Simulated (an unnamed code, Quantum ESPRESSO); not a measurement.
# The work function of Ni(110), 7 layers, level by level, part 3 of 7

Wanted: work functions and the surface dipole of Ni(110), 7 layers at several levels, with their cost.

Quantum ESPRESSO 7.5; plane-wave DFT, PBE, GBRV ultrasoft pseudopotentials; geometry and cross-check by the unnamed code with PAW datasets.

So far. Step 3 (Self-consistent run): The run needed 26 iterations to bring the estimated error under 1e-07 Ry; the largest force on any atom, held or free, is 0.12 eV/Å. The cell keeps a moment of 5.0 μB. Step 4 (Potential by pp.x): The vacuum is flat to 0.3 meV/Å, so its level is well defined. Inside the slab the curve depends on the local part of the pseudopotentials; only the vacuum level has a meaning of its own.

**5. Macroscopic average**

average.x takes the planar mean and smooths it over a window of one repeat.

The input, avg.in:

```
1
pot.dat
1.0
754
3
2.3517791569
```

Launch:

```
$ OMP_NUM_THREADS=1 average.x < avg.in > avg.out
```

What it wrote:

```text
[banner, memory and clock lines left out]
Program AVERAGE v.7.5 starts

          URL

     Reading header from file  pot.dat
     Reading data from file  pot.dat
     Output written to file avg.dat

[...]
```

Numbers from this step:

| Item | Value |
| --- | --- |
| average.x's running mean inside the slab, on the run's own zero | -7.052 eV |
| mean potential by an exact Fourier window inside the slab, on the run's own zero | -7.061 eV |

The potential energy (planar mean) oscillates, so the rows of the table below give means over windows of 1.24 Å about each position, cut where the curve ends. Its maxima inside the range that stand out by 2 % of the span (Å: eV): 8.6: -9.22, 9.9: -6.04, 11.1: -6.73, 12.3: -6.79, 13.6: -6.02, 14.8: -9.21. Its minima: 8.1: -14.9, 9.2: -15.3, 10.5: -14.9, 11.7: -15.0, 13.0: -15.0, 14.3: -15.3, 15.3: -14.9.

Electrostatic potential energy of an electron; zero at the Fermi level; window 1.2445 Å. The potential energy by z; means over each step:

```
z (Å)  planar mean (eV)  running mean (eV)
 0.62              4.55               4.55
 1.86              4.55               4.55
 3.10              4.55               4.55
 4.34              4.55               4.54
 5.58              4.48               4.44
 6.82              2.90               2.08
 8.06             -10.3              -9.55
 9.30             -11.2              -11.4
10.54             -10.9              -10.8
11.78             -11.0              -11.0
13.02             -10.8              -10.8
14.26             -11.5              -11.5
15.50             -9.63              -8.81
16.74              3.26               2.60
17.98              4.49               4.47
19.22              4.55               4.55
20.46              4.55               4.55
21.70              4.55               4.55
22.94              4.55               4.55
```

Where the running mean is not flat inside, average.x's window, rounded to the grid, doesn't match the spacings there.

**6. Density by pp.x**

plot_num = 0 writes the valence density.

The input, rho.in:

```
&inputpp
  prefix = 'scf'
  outdir = './out'
  filplot = 'rho.dat'
  plot_num = 0
/
```

Launch:

```
$ OMP_NUM_THREADS=1 mpirun -n 8 pp.x -in rho.in > rho.out
```

What it wrote:

```text
[banner, memory and clock lines left out]
Program POST-PROC v.7.5 starts

          URL

     ./out/scf.save/

     IMPORTANT: XC functional enforced from input :
     Exchange-correlation= PBE
                           (   1   4   3   4   0   0   0)
     Any further DFT definition will be discarded
     Please, verify this is what you really want

     Check: negative core charge=   -0.000015

     negative rho (up, down):  4.004E-04 5.224E-04

     Calling punch_plot, plot_num =   0
     Writing data to file  rho.dat
     Message from routine chdens:
     namelist plot not found or invalid, exiting
```

Numbers from this step:

| Quantity | Value |
| --- | --- |
| electrons by integration | 126.0 e |

The valence density, planar mean oscillates, so the rows of the table below give means over windows of 1.29 Å about each position, cut where the curve ends. Its maxima inside the range that stand out by 2 % of the span (Å: e/Å³): 8.1: 2.76, 9.2: 2.78, 10.4: 2.76, 11.7: 2.80, 13.0: 2.76, 14.3: 2.78, 15.4: 2.76. Its minima: 8.7: 0.863, 9.9: 0.575, 11.1: 0.637, 12.3: 0.637, 13.6: 0.575, 14.8: 0.863.

Mean over planes. Valence density, planar mean against z; means over each step:

z (Å), valence density, planar mean (e/Å³) and a bar:
```
     4.52       0.00 
     5.80       0.00 
     7.10       0.22 ###
     8.38       1.81 ############################
     9.68       1.61 #########################
    10.96       1.68 ##########################
    12.25       1.68 ##########################
    13.54       1.60 #########################
    14.84       1.94 ##############################
    16.12       0.60 #########
    17.41       0.01 
    18.71       0.00 
    20.00       0.00
```

Valence density in the ca plane at fractional y = 0.000, with atoms of Ni within 0.2 Å of it. It is the smooth field of the valence electrons, not physical close to the nuclei.

Ten steps, logarithmic in the rise over the least value, from '0' (0 e/Å³) to '9' (38 e/Å³), each cell a mean:
```
00000000158852126974113797311488510000000000
00000000024421113432111343111244200000000000
00000000001111111111111111111111000000000000
00000000000011110001111000111100000000000000
00000000000011110001111000111100000000000000
00000000000111111111111111111110000000000000
00000000012211111221111222111122100000000000
00000000136741125763112575211367410000000000
00000000169962137994113898311599620000000000
```
Columns run along c (16.0 Å, from fractional 0.19 to 0.87 of the cell), rows up along a (3.5 Å). Atoms in or near the plane, at fractional coordinates: Ni at (0.34, 0.00), Ni at (0.45, 0.00), Ni at (0.55, 0.00), Ni at (0.66, 0.00).

The density integrates to 126.000 electrons, as the 126 of the input ask.

**7. Projections on atomic orbitals**

projwfc.x splits the states by atom and orbital; the spilling says how much the atomic basis misses.

The input, pdos.in:

```
&projwfc
  prefix = 'scf'
  outdir = './out'
  filpdos = 'pdos'
  Emin = -4.18
  Emax = 7.82
  DeltaE = 0.1
  ngauss = 0
  degauss = 0.01
/
```

Launch:

```
$ OMP_NUM_THREADS=1 mpirun -n 8 projwfc.x -in pdos.in > pdos.out
```

What it wrote:

```text
[banner, memory and clock lines left out]
Program PROJWFC v.7.5 starts

          URL

     ./out/scf.save/

     IMPORTANT: XC functional enforced from input :
     Exchange-correlation= PBE
                           (   1   4   3   4   0   0   0)
     Any further DFT definition will be discarded
     Please, verify this is what you really want

     Check: negative core charge=   -0.000015

     negative rho (up, down):  4.004E-04 5.224E-04

     Gaussian broadening (read from input): ngauss,degauss=   0    0.010000

     Calling projwave ....
     one sub-group per band group will be used

     linear algebra parallelized on   4 procs

  Problem Sizes
  natomwfc =           91
  nx       =           46
  nbnd     =           76
  nkstot   =           70
  npwx     =          773
  nkb      =          126

     Atomic states used for projection
     (read from pseudopotential files):

     state #   1: atom   1 (Ni ), wfc  1 (l=0 m= 1)
     state #   2: atom   1 (Ni ), wfc  2 (l=1 m= 1)
     state #   3: atom   1 (Ni ), wfc  2 (l=1 m= 2)
     state #   4: atom   1 (Ni ), wfc  2 (l=1 m= 3)
     state #   5: atom   1 (Ni ), wfc  3 (l=2 m= 1)
     state #   6: atom   1 (Ni ), wfc  3 (l=2 m= 2)
     state #   7: atom   1 (Ni ), wfc  3 (l=2 m= 3)
     state #   8: atom   1 (Ni ), wfc  3 (l=2 m= 4)
     state #   9: atom   1 (Ni ), wfc  3 (l=2 m= 5)
     state #  10: atom   1 (Ni ), wfc  4 (l=0 m= 1)
     state #  11: atom   1 (Ni ), wfc  5 (l=1 m= 1)
     state #  12: atom   1 (Ni ), wfc  5 (l=1 m= 2)
     state #  13: atom   1 (Ni ), wfc  5 (l=1 m= 3)
     state #  14: atom   2 (Ni ), wfc  1 (l=0 m= 1)
     state #  15: atom   2 (Ni ), wfc  2 (l=1 m= 1)
     state #  16: atom   2 (Ni ), wfc  2 (l=1 m= 2)
     state #  17: atom   2 (Ni ), wfc  2 (l=1 m= 3)
     state #  18: atom   2 (Ni ), wfc  3 (l=2 m= 1)
     state #  19: atom   2 (Ni ), wfc  3 (l=2 m= 2)
     state #  20: atom   2 (Ni ), wfc  3 (l=2 m= 3)
     state #  21: atom   2 (Ni ), wfc  3 (l=2 m= 4)
     state #  22: atom   2 (Ni ), wfc  3 (l=2 m= 5)
     state #  23: atom   2 (Ni ), wfc  4 (l=0 m= 1)
     state #  24: atom   2 (Ni ), wfc  5 (l=1 m= 1)
     state #  25: atom   2 (Ni ), wfc  5 (l=1 m= 2)
     state #  26: atom   2 (Ni ), wfc  5 (l=1 m= 3)
     state #  27: atom   3 (Ni ), wfc  1 (l=0 m= 1)
     state #  28: atom   3 (Ni ), wfc  2 (l=1 m= 1)
     state #  29: atom   3 (Ni ), wfc  2 (l=1 m= 2)
     state #  30: atom   3 (Ni ), wfc  2 (l=1 m= 3)
     state #  31: atom   3 (Ni ), wfc  3 (l=2 m= 1)
     state #  32: atom   3 (Ni ), wfc  3 (l=2 m= 2)
     state #  33: atom   3 (Ni ), wfc  3 (l=2 m= 3)
     state #  34: atom   3 (Ni ), wfc  3 (l=2 m= 4)
     state #  35: atom   3 (Ni ), wfc  3 (l=2 m= 5)
     state #  36: atom   3 (Ni ), wfc  4 (l=0 m= 1)
     state #  37: atom   3 (Ni ), wfc  5 (l=1 m= 1)
     state #  38: atom   3 (Ni ), wfc  5 (l=1 m= 2)
     state #  39: atom   3 (Ni ), wfc  5 (l=1 m= 3)
     state #  40: atom   4 (Ni ), wfc  1 (l=0 m= 1)
     state #  41: atom   4 (Ni ), wfc  2 (l=1 m= 1)
     state #  42: atom   4 (Ni ), wfc  2 (l=1 m= 2)
     state #  43: atom   4 (Ni ), wfc  2 (l=1 m= 3)
     state #  44: atom   4 (Ni ), wfc  3 (l=2 m= 1)
     state #  45: atom   4 (Ni ), wfc  3 (l=2 m= 2)
     state #  46: atom   4 (Ni ), wfc  3 (l=2 m= 3)
     state #  47: atom   4 (Ni ), wfc  3 (l=2 m= 4)
     state #  48: atom   4 (Ni ), wfc  3 (l=2 m= 5)
     state #  49: atom   4 (Ni ), wfc  4 (l=0 m= 1)
     state #  50: atom   4 (Ni ), wfc  5 (l=1 m= 1)
     state #  51: atom   4 (Ni ), wfc  5 (l=1 m= 2)
     state #  52: atom   4 (Ni ), wfc  5 (l=1 m= 3)
     state #  53: atom   5 (Ni ), wfc  1 (l=0 m= 1)
     state #  54: atom   5 (Ni ), wfc  2 (l=1 m= 1)
     state #  55: atom   5 (Ni ), wfc  2 (l=1 m= 2)
     state #  56: atom   5 (Ni ), wfc  2 (l=1 m= 3)
     state #  57: atom   5 (Ni ), wfc  3 (l=2 m= 1)
     state #  58: atom   5 (Ni ), wfc  3 (l=2 m= 2)
     state #  59: atom   5 (Ni ), wfc  3 (l=2 m= 3)
     state #  60: atom   5 (Ni ), wfc  3 (l=2 m= 4)
     state #  61: atom   5 (Ni ), wfc  3 (l=2 m= 5)
     state #  62: atom   5 (Ni ), wfc  4 (l=0 m= 1)
     state #  63: atom   5 (Ni ), wfc  5 (l=1 m= 1)
     state #  64: atom   5 (Ni ), wfc  5 (l=1 m= 2)
     state #  65: atom   5 (Ni ), wfc  5 (l=1 m= 3)
     state #  66: atom   6 (Ni ), wfc  1 (l=0 m= 1)
     state #  67: atom   6 (Ni ), wfc  2 (l=1 m= 1)
     state #  68: atom   6 (Ni ), wfc  2 (l=1 m= 2)
     state #  69: atom   6 (Ni ), wfc  2 (l=1 m= 3)
     state #  70: atom   6 (Ni ), wfc  3 (l=2 m= 1)
     state #  71: atom   6 (Ni ), wfc  3 (l=2 m= 2)
     state #  72: atom   6 (Ni ), wfc  3 (l=2 m= 3)
     state #  73: atom   6 (Ni ), wfc  3 (l=2 m= 4)
     state #  74: atom   6 (Ni ), wfc  3 (l=2 m= 5)
     state #  75: atom   6 (Ni ), wfc  4 (l=0 m= 1)
     state #  76: atom   6 (Ni ), wfc  5 (l=1 m= 1)
     state #  77: atom   6 (Ni ), wfc  5 (l=1 m= 2)
     state #  78: atom   6 (Ni ), wfc  5 (l=1 m= 3)
     state #  79: atom   7 (Ni ), wfc  1 (l=0 m= 1)
     state #  80: atom   7 (Ni ), wfc  2 (l=1 m= 1)
     state #  81: atom   7 (Ni ), wfc  2 (l=1 m= 2)
     state #  82: atom   7 (Ni ), wfc  2 (l=1 m= 3)
     state #  83: atom   7 (Ni ), wfc  3 (l=2 m= 1)
     state #  84: atom   7 (Ni ), wfc  3 (l=2 m= 2)
     state #  85: atom   7 (Ni ), wfc  3 (l=2 m= 3)
     state #  86: atom   7 (Ni ), wfc  3 (l=2 m= 4)
     state #  87: atom   7 (Ni ), wfc  3 (l=2 m= 5)
     state #  88: atom   7 (Ni ), wfc  4 (l=0 m= 1)
     state #  89: atom   7 (Ni ), wfc  5 (l=1 m= 1)
     state #  90: atom   7 (Ni ), wfc  5 (l=1 m= 2)
     state #  91: atom   7 (Ni ), wfc  5 (l=1 m= 3)

[... projections of each state ...]
Lowdin Charges:

     Atom #   1: total charge =  17.8740, s =  2.5199, p =  6.8034, d =  8.5507,
                 spin up      =   9.3412, s =  1.2596,
                 spin up      =   9.3412, p =  3.3841, pz=  1.0997, px=  1.1331, py=  1.1513,
                 spin up      =   9.3412, d =  4.6975, dz2=  0.9440, dxz=  0.9460, dyz=  0.9515, dx2-y2=  0.9277, dxy=  0.9282,
                 spin down    =   8.5329, s =  1.2603,
                 spin down    =   8.5329, p =  3.4193, pz=  1.0990, px=  1.1490, py=  1.1714,
                 spin down    =   8.5329, d =  3.8533, dz2=  0.7447, dxz=  0.7911, dyz=  0.8401, dx2-y2=  0.7595, dxy=  0.7178,
                 polarization =   0.8083, s = -0.0006, p = -0.0352, d =  0.8442,
     Atom #   2: total charge =  18.0247, s =  2.4745, p =  7.0767, d =  8.4734,
                 spin up      =   9.3671, s =  1.2319,
                 spin up      =   9.3671, p =  3.5110, pz=  1.1648, px=  1.1739, py=  1.1723,
                 spin up      =   9.3671, d =  4.6241, dz2=  0.9367, dxz=  0.9115, dyz=  0.9320, dx2-y2=  0.9238, dxy=  0.9201,
                 spin down    =   8.6576, s =  1.2426,
                 spin down    =   8.6576, p =  3.5657, pz=  1.1858, px=  1.1900, py=  1.1899,
                 spin down    =   8.6576, d =  3.8494, dz2=  0.8050, dxz=  0.7307, dyz=  0.8066, dx2-y2=  0.7967, dxy=  0.7104,
                 polarization =   0.7094, s = -0.0107, p = -0.0546, d =  0.7747,
     Atom #   3: total charge =  17.9785, s =  2.4504, p =  7.0568, d =  8.4714,
                 spin up      =   9.3335, s =  1.2203,
                 spin up      =   9.3335, p =  3.5034, pz=  1.1728, px=  1.1644, py=  1.1662,
                 spin up      =   9.3335, d =  4.6098, dz2=  0.9254, dxz=  0.9103, dyz=  0.9308, dx2-y2=  0.9304, dxy=  0.9128,
                 spin down    =   8.6451, s =  1.2301,
                 spin down    =   8.6451, p =  3.5533, pz=  1.1893, px=  1.1812, py=  1.1828,
                 spin down    =   8.6451, d =  3.8616, dz2=  0.7113, dxz=  0.7505, dyz=  0.8441, dx2-y2=  0.8103, dxy=  0.7454,
                 polarization =   0.6884, s = -0.0099, p = -0.0499, d =  0.7482,
     Atom #   4: total charge =  17.9719, s =  2.4524, p =  7.0454, d =  8.4741,
                 spin up      =   9.3233, s =  1.2218,
                 spin up      =   9.3233, p =  3.4976, pz=  1.1644, px=  1.1663, py=  1.1669,
                 spin up      =   9.3233, d =  4.6039, dz2=  0.9236, dxz=  0.9115, dyz=  0.9294, dx2-y2=  0.9275, dxy=  0.9119,
                 spin down    =   8.6485, s =  1.2305,
                 spin down    =   8.6485, p =  3.5478, pz=  1.1826, px=  1.1820, py=  1.1832,
                 spin down    =   8.6485, d =  3.8702, dz2=  0.7765, dxz=  0.7200, dyz=  0.8378, dx2-y2=  0.8169, dxy=  0.7190,
                 polarization =   0.6748, s = -0.0087, p = -0.0502, d =  0.7337,
     Atom #   5: total charge =  17.9785, s =  2.4504, p =  7.0568, d =  8.4714,
                 spin up      =   9.3335, s =  1.2203,
                 spin up      =   9.3335, p =  3.5034, pz=  1.1728, px=  1.1644, py=  1.1662,
                 spin up      =   9.3335, d =  4.6098, dz2=  0.9254, dxz=  0.9103, dyz=  0.9308, dx2-y2=  0.9304, dxy=  0.9128,
                 spin down    =   8.6451, s =  1.2301,
                 spin down    =   8.6451, p =  3.5533, pz=  1.1893, px=  1.1812, py=  1.1828,
                 spin down    =   8.6451, d =  3.8616, dz2=  0.7113, dxz=  0.7505, dyz=  0.8441, dx2-y2=  0.8103, dxy=  0.7454,
                 polarization =   0.6884, s = -0.0099, p = -0.0499, d =  0.7482,
     Atom #   6: total charge =  18.0247, s =  2.4745, p =  7.0767, d =  8.4734,
                 spin up      =   9.3671, s =  1.2319,
                 spin up      =   9.3671, p =  3.5110, pz=  1.1648, px=  1.1739, py=  1.1723,
                 spin up      =   9.3671, d =  4.6241, dz2=  0.9367, dxz=  0.9115, dyz=  0.9320, dx2-y2=  0.9238, dxy=  0.9201,
                 spin down    =   8.6576, s =  1.2426,
                 spin down    =   8.6576, p =  3.5657, pz=  1.1858, px=  1.1900, py=  1.1899,
                 spin down    =   8.6576, d =  3.8494, dz2=  0.8050, dxz=  0.7307, dyz=  0.8066, dx2-y2=  0.7967, dxy=  0.7104,
                 polarization =   0.7094, s = -0.0107, p = -0.0546, d =  0.7747,
     Atom #   7: total charge =  17.8740, s =  2.5199, p =  6.8034, d =  8.5507,
                 spin up      =   9.3412, s =  1.2596,
                 spin up      =   9.3412, p =  3.3841, pz=  1.0997, px=  1.1331, py=  1.1513,
                 spin up      =   9.3412, d =  4.6975, dz2=  0.9440, dxz=  0.9460, dyz=  0.9515, dx2-y2=  0.9277, dxy=  0.9282,
                 spin down    =   8.5329, s =  1.2603,
                 spin down    =   8.5329, p =  3.4193, pz=  1.0990, px=  1.1490, py=  1.1714,
                 spin down    =   8.5329, d =  3.8533, dz2=  0.7447, dxz=  0.7911, dyz=  0.8401, dx2-y2=  0.7595, dxy=  0.7178,
                 polarization =   0.8083, s = -0.0006, p = -0.0352, d =  0.8442,
     Spilling Parameter:   0.0022
```

Numbers from this step:

| Item | Value |
| --- | --- |
| spilling of the projection | 0.0022 |

Projected DOS an atom, spin up over height of the atomic layer and energy from the Fermi level. Columns are the atomic layers from the bottom up.

Ten even steps from '_' (0.02 states/eV) to '@' (2.24 states/eV), each cell a mean:
```
______________
______________
______________
______________
....::..::....
@@%%##%%##%%@@
%%++******++%%
##++++==++++##
****++**++****
++++******++++
++++======++++
::==------==::
..==========..
..::::::::::..
__..........__
______________
______________
______________
______________
______________
______________
______________
```
Columns: height of the atomic layer (Å) from 8.08 to 15.4 (not evenly spaced); rows upwards: energy from the Fermi level (eV) from -8.00 to 1.50.

Projected DOS an atom, spin dn over height of the atomic layer and energy from the Fermi level. Columns are the atomic layers from the bottom up.

Values in states/eV, 22 rows by 7 columns, each cell a mean:
```
0.17 0.15 0.15 0.17 0.15 0.15 0.17
0.24 0.20 0.19 0.17 0.19 0.20 0.24
0.73 0.60 0.73 0.57 0.73 0.60 0.73
2.12 1.64 1.38 1.65 1.38 1.64 2.12
1.71 1.04 1.24 1.22 1.24 1.04 1.71
1.66 1.17 1.20 1.11 1.20 1.17 1.66
1.40 1.22 1.13 1.10 1.13 1.22 1.40
1.24 1.35 1.40 1.54 1.40 1.35 1.24
0.98 1.10 1.02 1.03 1.02 1.10 0.98
0.79 1.15 0.79 0.80 0.79 1.15 0.79
0.47 0.93 0.88 0.87 0.88 0.93 0.47
0.33 0.68 0.74 0.69 0.74 0.68 0.33
0.28 0.46 0.55 0.52 0.55 0.46 0.28
0.13 0.23 0.32 0.28 0.32 0.23 0.13
0.11 0.17 0.21 0.20 0.21 0.17 0.11
0.08 0.11 0.12 0.11 0.12 0.11 0.08
0.07 0.10 0.12 0.11 0.12 0.10 0.07
0.05 0.08 0.08 0.07 0.08 0.08 0.05
0.03 0.05 0.06 0.06 0.06 0.05 0.03
0.04 0.06 0.08 0.08 0.08 0.06 0.04
0.03 0.04 0.05 0.04 0.05 0.04 0.03
0.02 0.03 0.05 0.06 0.05 0.03 0.02
```
Columns: height of the atomic layer (Å) from 8.08 to 15.4 (not evenly spaced); rows upwards: energy from the Fermi level (eV) from -8.00 to 1.50.

The atomic orbitals miss 0.2 % of the occupied states; for empty states the projections can miss much more.

(Continued in part 4 of 7.)

[Logs are printed without paths, hosts, clocks, repeated set-up lines and the standing remarks that a program may print on its own settings, such as how far it seeks lower states.]

[Hosts, paths, dates, database ids (printed as entryN), source tags and the programs' standing remarks are cut or masked in the printed files.]

[Maps of the electrostatic potential energy from the unnamed code leave out the sawtooth potential of an applied field or a dipole correction, so their vacuum need not be flat; planar profiles and work functions include it.]
